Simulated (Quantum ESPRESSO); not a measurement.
# ZnO (2H polytype, cell built by hand): band edges, effective masses and transport, part 2 of 5

How do electrons and holes move in ZnO (2H polytype, cell built by hand)? Find the band edges, their curvature and the transport coefficients against doping.

Quantum ESPRESSO 7.5; DFT PBEsol, scalar-relativistic, plane waves, GBRV ultrasoft pseudopotentials.

So far, gap on the ground-state mesh (eV): step 2 (a first look on a coarse mesh) 0.664.

## (3) Relaxation

Band edges move by tens of meV for each per cent of volume, so cell and ions are relaxed before anything is read from the bands.

Contents of relax.in:

```
&CONTROL
  calculation   = 'vc-relax'
  prefix        = 'x'
  outdir        = './tmp'
  pseudo_dir    = './pseudo'
  tprnfor       = .true.
  tstress       = .true.
  forc_conv_thr = 2.0d-05
  etot_conv_thr = 1.0d-07
  nstep         = 40
/
&SYSTEM
  ibrav       = 0
  nat         = 4
  ntyp        = 2
  ecutwfc     = 45.0
  ecutrho     = 270.0
  occupations = 'fixed'
  nbnd        = 28
/
&ELECTRONS
  conv_thr         = 1.0d-11
  mixing_beta      = 0.7
  electron_maxstep = 100
/
&IONS
/
&CELL
  press_conv_thr = 0.1
/
ATOMIC_SPECIES
 Zn     65.3800  Zn.upf
 O      15.9990  O.upf
CELL_PARAMETERS angstrom
     3.250000000    0.000000000    0.000000000
    -1.625000000    2.814583000    0.000000000
     0.000000000    0.000000000    5.307228000
ATOMIC_POSITIONS crystal
 Zn     0.333333000   0.666667000   0.000000000
 Zn     0.666667000   0.333333000   0.500000000
 O      0.333333000   0.666667000   0.375000000
 O      0.666667000   0.333333000   0.875000000
K_POINTS automatic
 9 9 4 0 0 0
```

Started as:

```bash
$ OMP_NUM_THREADS=1 mpirun -n 4 pw.x -nk 4 -in relax.in > relax.out
```

Log:

```text
[banner, memory and clock lines left out]
Program PWSCF v.7.5

     Message from routine setup:
     using ibrav=0 with symmetry is DISCOURAGED, use correct ibrav instead

     G-vector sticks info

     bravais-lattice index     =            0
     lattice parameter (alat)  =       6.1416  a.u.
     unit-cell volume          =     327.6135 (a.u.)^3
     number of atoms/cell      =            4
     number of atomic types    =            2
     number of electrons       =        52.00
     number of Kohn-Sham states=           28
     kinetic-energy cutoff     =      45.0000  Ry
     charge density cutoff     =     270.0000  Ry
     scf convergence threshold =      1.0E-11
     mixing beta               =       0.7000
     number of iterations used =            8  plain     mixing
     energy convergence thresh.=      1.0E-07
     force convergence thresh. =      2.0E-05
     press convergence thresh. =      1.0E-01
     Exchange-correlation= SLA  PW   PSX  PSC
                           (   1   4  10   8   0   0   0)
     nstep                     =           40

     celldm(1)=   6.141610  celldm(2)=   0.000000  celldm(3)=   0.000000
     celldm(4)=   0.000000  celldm(5)=   0.000000  celldm(6)=   0.000000

     crystal axes: (cart. coord. in units of alat)
               a(1) = (   1.000000   0.000000   0.000000 )
               a(2) = (  -0.500000   0.866026   0.000000 )
               a(3) = (   0.000000   0.000000   1.632993 )

     reciprocal axes: (cart. coord. in units 2 pi/alat)
               b(1) = (  1.000000  0.577350 -0.000000 )
               b(2) = (  0.000000  1.154700  0.000000 )
               b(3) = (  0.000000 -0.000000  0.612372 )

     PseudoPot. # 1 for Zn read from file:
     ./pseudo/Zn.upf
     Pseudo is Ultrasoft, Zval = 20.0
     Using radial grid of  943 points,  6 beta functions with:
                l(1) =   0
                l(2) =   0
                l(3) =   1
                l(4) =   1
                l(5) =   2
                l(6) =   2
     Q(r) pseudized with  8 coefficients,  rinner =    1.100   1.100   1.100
                                                       1.100   1.100

     PseudoPot. # 2 for O  read from file:
     ./pseudo/O.upf
     Pseudo is Ultrasoft + core correction, Zval =  6.0
     Using radial grid of  737 points,  5 beta functions with:
                l(1) =   0
                l(2) =   0
                l(3) =   1
                l(4) =   1
                l(5) =   2
     Q(r) pseudized with  8 coefficients,  rinner =    0.900   0.900   0.900
                                                       0.900   0.900

     atomic species   valence    mass     pseudopotential
     Zn               20.00    65.38000     Zn( 1.00)
     O                 6.00    15.99900     O ( 1.00)

     12 Sym. Ops. (no inversion) found ( 6 have fractional translation)

   Cartesian axes

     site n.     atom                  positions (alat units)
         1        Zn     tau(   1) = (  -0.0000005   0.5773506   0.0000000  )
         2        Zn     tau(   2) = (   0.5000005   0.2886749   0.8164966  )
         3        O      tau(   3) = (  -0.0000005   0.5773506   0.6123725  )
         4        O      tau(   4) = (   0.5000005   0.2886749   1.4288691  )

     number of k points=    36
                       cart. coord. in units 2pi/alat
        k(    1) = (   0.0000000   0.0000000   0.0000000), wk =   0.0061728
        k(    2) = (   0.0000000   0.0000000   0.1530931), wk =   0.0123457
        k(    3) = (   0.0000000   0.0000000  -0.3061862), wk =   0.0061728
        k(    4) = (   0.0000000   0.1283000   0.0000000), wk =   0.0370370
        k(    5) = (   0.0000000   0.1283000   0.1530931), wk =   0.0740741
        k(    6) = (   0.0000000   0.1283000  -0.3061862), wk =   0.0370370
        k(    7) = (   0.0000000   0.2566001   0.0000000), wk =   0.0370370
        k(    8) = (   0.0000000   0.2566001   0.1530931), wk =   0.0740741
        k(    9) = (   0.0000000   0.2566001  -0.3061862), wk =   0.0370370
        k(   10) = (   0.0000000   0.3849001   0.0000000), wk =   0.0370370
        k(   11) = (   0.0000000   0.3849001   0.1530931), wk =   0.0740741
        k(   12) = (   0.0000000   0.3849001  -0.3061862), wk =   0.0370370
        k(   13) = (   0.0000000   0.5132002   0.0000000), wk =   0.0370370
        k(   14) = (   0.0000000   0.5132002   0.1530931), wk =   0.0740741
        k(   15) = (   0.0000000   0.5132002  -0.3061862), wk =   0.0370370
        k(   16) = (   0.1111111   0.1924501   0.0000000), wk =   0.0370370
[...]
Dense  grid:    24539 G-vectors     FFT dimensions: (  36,  36,  54)

     Smooth grid:    13285 G-vectors     FFT dimensions: (  27,  27,  48)

     Check: negative core charge=   -0.000003

     Initial potential from superposition of free atoms

     starting charge      51.9997, renormalised to      52.0000
     Starting wfcs are   34 randomized atomic wfcs

     per-process dynamical memory:    35.3 Mb

     Self-consistent Calculation

     iteration #  1     ecut=    45.00 Ry     beta= 0.70
     Davidson diagonalization with overlap
     ethr =  1.00E-02,  avg # of iterations =  2.0

     total energy              =    -986.65303166 Ry
     estimated scf accuracy    <       0.81609552 Ry

     iteration #  2     ecut=    45.00 Ry     beta= 0.70
     Davidson diagonalization with overlap
     ethr =  1.57E-03,  avg # of iterations =  3.7

     total energy              =    -986.80023458 Ry
     estimated scf accuracy    <       1.48730565 Ry

     iteration #  3     ecut=    45.00 Ry     beta= 0.70
     Davidson diagonalization with overlap
     ethr =  1.57E-03,  avg # of iterations =  2.0

     total energy              =    -987.06869158 Ry
     estimated scf accuracy    <       0.00750996 Ry

     iteration #  4     ecut=    45.00 Ry     beta= 0.70
     Davidson diagonalization with overlap
     ethr =  1.44E-05,  avg # of iterations =  4.6

     total energy              =    -987.07174626 Ry
     estimated scf accuracy    <       0.00395737 Ry

     iteration #  5     ecut=    45.00 Ry     beta= 0.70
     Davidson diagonalization with overlap
     ethr =  7.61E-06,  avg # of iterations =  2.0

     total energy              =    -987.07212601 Ry
     estimated scf accuracy    <       0.00041929 Ry

     iteration #  6     ecut=    45.00 Ry     beta= 0.70
     Davidson diagonalization with overlap
     ethr =  8.06E-07,  avg # of iterations =  2.0

     total energy              =    -987.07217595 Ry
     estimated scf accuracy    <       0.00001188 Ry

     iteration #  7     ecut=    45.00 Ry     beta= 0.70
[...]
k(   35) = (   0.3352964   0.5807504   0.1558466), wk =   0.0246914
        k(   36) = (   0.3352964   0.5807504  -0.3116931), wk =   0.0123457

     Dense  grid:    23751 G-vectors     FFT dimensions: (  32,  32,  54)

     Smooth grid:    12961 G-vectors     FFT dimensions: (  27,  27,  48)

     Check: negative core charge=   -0.000003

     Initial potential from superposition of free atoms

     starting charge      51.9997, renormalised to      52.0000
     Starting wfcs are   34 randomized atomic wfcs

     per-process dynamical memory:    50.9 Mb

     Self-consistent Calculation

[...]
total energy              =    -987.07320596 Ry
[...]
iteration #  7     ecut=    45.00 Ry     beta= 0.70
     Davidson diagonalization with overlap
     ethr =  1.35E-08,  avg # of iterations =  3.0

     total energy              =    -987.07320906 Ry
     estimated scf accuracy    <       0.00000475 Ry

     iteration #  8     ecut=    45.00 Ry     beta= 0.70
     Davidson diagonalization with overlap
     ethr =  9.14E-09,  avg # of iterations =  2.0

     total energy              =    -987.07320972 Ry
     estimated scf accuracy    <       0.00000008 Ry

     iteration #  9     ecut=    45.00 Ry     beta= 0.70
     Davidson diagonalization with overlap
     ethr =  1.46E-10,  avg # of iterations =  2.7

     total energy              =    -987.07320975 Ry
     estimated scf accuracy    <          7.9E-09 Ry

     iteration # 10     ecut=    45.00 Ry     beta= 0.70
     Davidson diagonalization with overlap
     ethr =  1.53E-11,  avg # of iterations =  2.0

     total energy              =    -987.07320975 Ry
     estimated scf accuracy    <          4.7E-09 Ry

     iteration # 11     ecut=    45.00 Ry     beta= 0.70
     Davidson diagonalization with overlap
     ethr =  9.04E-12,  avg # of iterations =  2.0

     total energy              =    -987.07320975 Ry
     estimated scf accuracy    <          1.3E-11 Ry

     iteration # 12     ecut=    45.00 Ry     beta= 0.70
     Davidson diagonalization with overlap
     ethr =  1.00E-13,  avg # of iterations =  2.2

     total energy              =    -987.07320975 Ry
     estimated scf accuracy    <          9.6E-12 Ry

     iteration # 13     ecut=    45.00 Ry     beta= 0.70
     Davidson diagonalization with overlap
     ethr =  1.00E-13,  avg # of iterations =  2.0

     total energy              =    -987.07320975 Ry
     estimated scf accuracy    <          3.7E-12 Ry

     iteration # 14     ecut=    45.00 Ry     beta= 0.70
     Davidson diagonalization with overlap
     ethr =  1.00E-13,  avg # of iterations =  1.0

     End of self-consistent calculation

          k = 0.0000 0.0000 0.0000 (  1653 PWs)   bands (ev):

[...]
k =-0.0000-0.0000 0.1558 (  1635 PWs)   bands (ev):

[...]
k =-0.0000 0.1291-0.0000 (  1647 PWs)   bands (ev):

[...]
k =-0.0000 0.1291 0.1558 (  1636 PWs)   bands (ev):

[...]
k =-0.0000 0.1291-0.3117 (  1622 PWs)   bands (ev):

[...]
k =-0.0000 0.2581-0.0000 (  1635 PWs)   bands (ev):

[...]
k =-0.0000 0.2581 0.1558 (  1626 PWs)   bands (ev):

[...]
k =-0.0000 0.2581-0.3117 (  1616 PWs)   bands (ev):

[...]
k =-0.0000 0.3872-0.0000 (  1617 PWs)   bands (ev):

[...]
k =-0.0000 0.3872 0.1558 (  1617 PWs)   bands (ev):

[...]
k =-0.0000 0.3872-0.3117 (  1624 PWs)   bands (ev):

[...]
k =-0.0000 0.5162-0.0000 (  1604 PWs)   bands (ev):

[...]
k =-0.0000 0.5162 0.1558 (  1612 PWs)   bands (ev):

[...]
k =-0.0000 0.5162-0.3117 (  1622 PWs)   bands (ev):

[...]
k = 0.1118 0.1936 0.1558 (  1630 PWs)   bands (ev):

[...]
k = 0.1118 0.3226 0.1558 (  1630 PWs)   bands (ev):

[...]
k = 0.1118 0.4517 0.1558 (  1607 PWs)   bands (ev):

[...]
k = 0.1118 0.5808-0.0000 (  1614 PWs)   bands (ev):

[...]
k = 0.1118 0.5808 0.1558 (  1614 PWs)   bands (ev):

[...]
k = 0.1118 0.5808-0.3117 (  1608 PWs)   bands (ev):

[...]
k = 0.2235 0.3872-0.0000 (  1611 PWs)   bands (ev):

[...]
k = 0.2235 0.3872 0.1558 (  1618 PWs)   bands (ev):

  -114.2862-114.2861 -68.6455 -68.6446 -68.6428 -68.6427 -68.6422 -68.6418
[...]
7.4866   7.8580  14.1053  15.8225

          k = 0.2235 0.3872-0.3117 (  1610 PWs)   bands (ev):

  -114.2861-114.2861 -68.6451 -68.6451 -68.6427 -68.6426 -68.6420 -68.6420
[...]
7.4962   7.4963  14.7645  14.7645

          k = 0.2235 0.5162-0.0000 (  1622 PWs)   bands (ev):

  -114.2861-114.2861 -68.6452 -68.6445 -68.6433 -68.6430 -68.6426 -68.6420
[...]
7.2354   7.4389  15.3144  16.3411

          k = 0.2235 0.5162 0.1558 (  1620 PWs)   bands (ev):

  -114.2861-114.2861 -68.6453 -68.6448 -68.6431 -68.6428 -68.6425 -68.6421
[...]
7.1019   7.5616  15.2626  16.1246

          k = 0.2235 0.5162-0.3117 (  1616 PWs)   bands (ev):

  -114.2861-114.2861 -68.6452 -68.6451 -68.6428 -68.6428 -68.6423 -68.6423
    -8.3641  -8.3639   2.8394   2.8394   3.3382   3.3382   3.6937   3.6937
     4.3550   4.3550   4.6885   4.6886   5.1609   5.1610   6.4207   6.4208
     7.5220   7.5220  15.5455  15.5455

          k = 0.3353 0.5808-0.0000 (  1632 PWs)   bands (ev):

  -114.2861-114.2861 -68.6449 -68.6449 -68.6432 -68.6430 -68.6430 -68.6422
    -8.3467  -8.3466   2.9875   3.3928   3.3929   3.7264   4.0350   4.0350
     4.1762   4.3214   4.3364   4.3364   5.0163   5.2649   5.2650   6.8607
     6.8608   7.0506  16.5322  16.5323

          k = 0.3353 0.5808 0.1558 (  1632 PWs)   bands (ev):

  -114.2861-114.2861 -68.6451 -68.6450 -68.6430 -68.6428 -68.6428 -68.6424
    -8.3410  -8.3409   3.0497   3.1842   3.1842   3.5247   3.8704   3.8704
     4.2118   4.3045   4.6190   4.6190   5.1732   5.1732   5.3640   6.7571
     7.2072   7.2072  16.6045  16.6047

          k = 0.3353 0.5808-0.3117 (  1596 PWs)   bands (ev):

  -114.2861-114.2860 -68.6451 -68.6450 -68.6426 -68.6426 -68.6426 -68.6425
    -8.3354  -8.3352   2.9960   2.9961   3.2365   3.2366   3.8189   3.8190
     4.2621   4.2622   4.8071   4.8071   5.0669   5.0669   6.0751   6.0751
     7.5410   7.5411  16.7155  16.7155

     highest occupied, lowest unoccupied level (ev):     8.8277    9.5505

!    total energy              =    -987.07320975 Ry
     estimated scf accuracy    <          6.2E-15 Ry

     The total energy is the sum of the following terms:
     one-electron contribution =    -802.72333763 Ry
     hartree contribution      =     422.85399213 Ry
     xc contribution           =     -98.08392810 Ry
     ewald contribution        =    -509.11993615 Ry

     convergence has been achieved in  14 iterations

     Forces acting on atoms (cartesian axes, Ry/au):

     atom    1 type  1   force =     0.00000000   -0.00000000   -0.00000585
     atom    2 type  1   force =     0.00000000    0.00000000   -0.00000585
     atom    3 type  2   force =    -0.00000000   -0.00000000    0.00000585
     atom    4 type  2   force =    -0.00000000   -0.00000000    0.00000585

     Total force =     0.000012     Total SCF correction =     0.000000

     Computing stress (Cartesian axis) and pressure

          total   stress  (Ry/bohr**3)                   (kbar)     P=        0.87
   0.00000530   0.00000000  -0.00000000            0.78        0.00       -0.00
  -0.00000000   0.00000530  -0.00000000           -0.00        0.78       -0.00
  -0.00000000  -0.00000000   0.00000715           -0.00       -0.00        1.05

     XML data file, charge density, pseudopotentials, collected wavefunctions
```

The job ended after 2 min (4 MPI ranks of Intel Xeon at 2.70GHz, shared host; peak memory 0.09 GiB).

Relaxation path:

```tsv
step	energy less that of the first step (eV)	largest force (eV/Å)	volume (Å³)
1	0.0000	0.0386	48.55
2	-0.0169	0.0378	47.56
3	-0.0190	0.0356	47.08
4	-0.0191	0.0327	47.10
5	-0.0193	0.0298	47.10
6	-0.0195	0.0256	47.11
7	-0.0197	0.0191	47.12
8	-0.0199	0.0094	47.13
9	-0.0200	0.0006	47.13
10	-0.0200	0.0002	47.13
11	-0.0140	0.0002	47.13
```

```tsv
conventional cell, symmetrised	before	after	change
a (Å)	3.250	3.231	-0.6 %
b (Å)	3.250	3.231	-0.6 %
c (Å)	5.307	5.213	-1.8 %
volume (Å³/atom)	12.14	11.78	-2.9 %
```

The atoms that moved most (Å, as changes of fractional coordinates times the final cell):

```tsv
atom	dx	dy	dz	length
Zn2	0.000	0.000	-0.011	0.011
O3	0.000	0.000	0.011	0.011
O4	0.000	0.000	0.011	0.011
Zn1	0.000	0.000	-0.011	0.011
```

Final coordinates:

```xyz
4
Lattice="3.2310 0.0000 0.0000 -1.6155 2.7981 0.0000 0.0000 0.0000 5.2135" Properties=species:S:1:pos:R:3 pbc="T T T"
Zn    0.0000    1.8654   -0.0106
Zn    1.6155    0.9327    2.5962
O     0.0000    1.8654    1.9656
O     1.6155    0.9327    4.5723
```

Numbers from this step:

```yaml
free_energy: -13429.8152 eV
energy_per_atom: -3357.4538 eV
volume_per_atom: 11.78 Å³
pressure: 0.08700 GPa
gap_on_the_ground_state_mesh: 0.7228 eV
```

The relaxation ends with a largest force of 1.5e-4 eV/Å.

(Part 2 of 5 ends here.)

[Launcher and loader lines and one remark on files are left out of these logs.]

[Logs are printed without paths, hosts, clocks, repeated set-up lines and the standing remarks that a program may print on its own settings, such as how far it seeks lower states.]

[Hosts, paths, dates, database ids (printed as entryN), source tags and the programs' standing remarks are cut or masked in the printed files.]
